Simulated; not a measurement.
# Resistance-area product and conducting share of the surface zone for a 10 Å LaAgSeO tunnel barrier

## What is wanted

A tunnel barrier is specified by its resistance-area product, RA. This depends on the decay at zero parallel momentum and also on how quickly the decay grows away from it: slow growth lets a wide part of the surface zone carry current and makes the result depend on more of the electrodes' states.

The barrier here is hypothetical LaAgSeO, space group P6₃mc, obtained by putting Se on half of the O sites of LaAgO₂. Its structure was relaxed but not tested for stability, so it serves as a test of the model. Current flows along the normal of (001), with the Fermi level near mid-gap and a film 10 Å thick.

## Model

Near the zone centre, the squared decay constant of the slowest evanescent state is expanded to second order in parallel momentum:

κ²(k) = κ₀² + c₁k₁² + c₂k₂²

In vacuum c = 1. For a single parabolic band, c is the ratio of the normal to the parallel mass. Near mid-gap both band edges shape the branch, so c is better read as a stiffness than as a mass ratio.

The Landauer formula, with one evanescent state per parallel momentum and a transmission prefactor of one, gives

G/A = G₀ ∫ d²k/(2π)² exp[−2κ(k)d], G₀ = 2e²/h

Setting ρ² = c₁k₁² + c₂k₂² brings out a factor 1/√(c₁c₂). Since ρ dρ = κ dκ, the radial integral is elementary when the quadratic law is extended to infinite momentum:

∫ρ dρ exp[−2d√(κ₀² + ρ²)] = (κ₀/2d)[1 + 1/(2κ₀d)] exp(−2κ₀d)

The conductance is then a number of effective channels per area times the transmission at the centre:

G/A = G₀ n_ch T₀

n_ch = κ₀[1 + 1/(2κ₀d)] / [4πd√(c₁c₂)], T₀ = exp(−2κ₀d)

For small k, the weight relative to the centre is exp(−c d k²/κ₀). The conducting spot therefore has the radius √(κ₀/(c d)) and shrinks as the film thickens.

## Data

The decay constants are computed with the PBE functional, by matching layers along the normal.

| quantity | symbol | value | unit | origin |
| --- | --- | --- | --- | --- |
| energy above the valence edge | E | 0.5900 | eV | computed [1] |
| decay constant at zero parallel momentum | κ_0 | 0.1864 | 1/Å | computed [1] |
| step of the mesh along the first reciprocal vector | q_1 | 0.1776 | 1/Å | computed [1] |
| decay constant one step along it | κ_1 | 0.2116 | 1/Å | computed [1] |
| step along the second reciprocal vector | q_2 | 0.1776 | 1/Å | computed [1] |
| decay constant one step along it | κ_2 | 0.2116 | 1/Å | computed [1] |
| area of the surface cell | A | 14.45 | Å² | computed [1] |
| film thickness | d | 10 | Å | chosen condition |

[1] Computed: unnamed code, PBE DFT, plane waves, PAW files; complex bands by layer matching along the plane's normal.

Constants: G_0 = 7.7481×10⁻⁵ S.

## Working

**Stiffness.** One mesh step from the centre,

c₁ = (κ₁² − κ₀²)/q₁² = (0.2116² − 0.1864²)/0.1776² = 0.318

The second direction has the same values, so c₂ = 0.318. The two mesh directions are not perpendicular, but the hexagonal net makes the stiffness isotropic near the centre, and the formula may be used as it stands.

**Effective channels.** The denominator is 4π × 10 Å × 0.3180 = 39.96 Å, so

n_ch = 0.1864 Å⁻¹ × [1 + 1/(2 × 0.1864 × 10)] / 39.96 Å = 0.005916 Å⁻²

The correction in brackets adds about a quarter and cannot be dropped for so thin a film.

**Share of the zone.** The surface zone has the area (2π)²/A, so the share is

f = n_ch A = 0.005916 Å⁻² × 14.45 Å² = 0.0855

With the same κ₀ but the stiffness of vacuum, it would be

f_vac = 0.0855 × √(0.318 × 0.318) = 0.0272

The soft growth of the decay thus makes the conducting region about three times as large.

**Conductance and resistance.**

T₀ = exp(−2 × 0.1864 × 10) = 0.0240

With 1 Å⁻² = 10²⁰ m⁻²,

G/A = 7.7481×10⁻⁵ S × 0.005916 × 10²⁰ m⁻² × 0.0240 = 1.10×10¹² S/m²

With 1 m² = 10¹² µm²,

RA = 10¹²/(1.10×10¹²) = 0.909 Ω µm²

## Check against the computed map

The quadratic law can be replaced by the computed κ at each point of a 10 × 10 mesh over the whole surface zone. Each point is weighted by exp[−2(κ − κ₀)d].

The slowest values on the 10 × 10 mesh of the surface zone, with the number of points that hold each (computed: unnamed code, PBE DFT, plane waves, PAW files; complex bands by layer matching along the plane's normal):

| κ (1/Å) | points | points × exp[−2(κ − κ₀)d] |
| --- | --- | --- |
| 0.1864 | 1 | 1.000 |
| 0.2116 | 6 | 3.625 |
| 0.2511 | 6 | 1.645 |
| 0.2688 | 6 | 1.155 |
| 0.2912 | 6 | 0.7377 |
| 0.2982 | 12 | 1.283 |
| 0.3019 | 6 | 0.5956 |
| 0.3150 | 12 | 0.9166 |
| 0.3194 | 6 | 0.4197 |
| all others | 39 | 1.416 |

The last column, summed and divided by the 100 points, gives f_ref = 0.128.

| quantity | model | reference value | unit | model less reference |
| --- | --- | --- | --- | --- |
| share of the zone that conducts; reference: sum over the computed map | 0.0855 | 0.128 (a) | – | −0.0425 (−33 %) |
| conductance per area | 1.10×10¹² | 1.65×10¹² (a) | S/m² | −5.50×10¹¹ (−33 %) |

(a) Full calculation, as in [1].

The model is low by a third. The two comparisons are one test, because both conductances use the same T₀ and differ only in the share.

The table locates the miss. Its first four rows hold 19 points and contribute about 7.4 to the sum. The third and fourth rows are the rings at √3 and 2 mesh steps from the centre. There the quadratic law lies less than 2 % above the computed κ, so it describes this inner region well. The other 81 points contribute about 5.4. The model's whole share, multiplied by the 100 points, corresponds to about 8.5 points, which leaves little more than 1 for that outer region.

The cause is that other branches cut off the quadratic growth: 42 points lie between about 0.29 and 0.32 Å⁻¹, where the model would keep climbing. The coarseness of the mesh hardly matters: the quadratic law summed over the same mesh steps gives nearly the same share as its integral.

The model should improve for thicker films. The outer weights fall exponentially with d, while the central share falls roughly as 1/d.

## Answer and its doubt

One mesh step from the centre, κ has grown from 0.1864 to 0.2116 Å⁻¹. About an eighth of the zone carries the current according to the map, and the corresponding RA is about 0.6 Ω µm². This is preferable to the quadratic estimate at 10 Å.

The larger doubt is shared by both calculations. PBE usually makes gaps too small, and κ₀ with them. If κ₀ were 20 % larger, a plausible but conjectured correction, the conductance would fall by roughly half and RA would double. For planning, RA is of order 1 Ω µm².

No electrodes enter this figure. Real ones select states by symmetry and by their Fermi surfaces, which raises RA. A well-matched interface can have a prefactor above one, and further evanescent states add current; both lower it. In a film only a few atomic layers thick, these effects may change RA by a factor of several.

## Next calculation

The complex bands should next be computed with a hybrid functional, over the whole surface zone. The wider gap expected from it would raise κ₀, lower the conductance and raise RA. A scattering calculation with the chosen electrodes should follow; the sign of its correction depends on how well their states match the barrier's.

Wall times in the study that this comes from, which may hold more runs than are used here (PBE, LaAgSeO, 8 atoms, k-mesh 6×6×2, cutoff 420 eV), all on 2 threads of Arm Neoverse V2, shared host:

| run | wall time |
| --- | --- |
| cell relaxation | 67 s |
| SCF and transmission | 16 s |
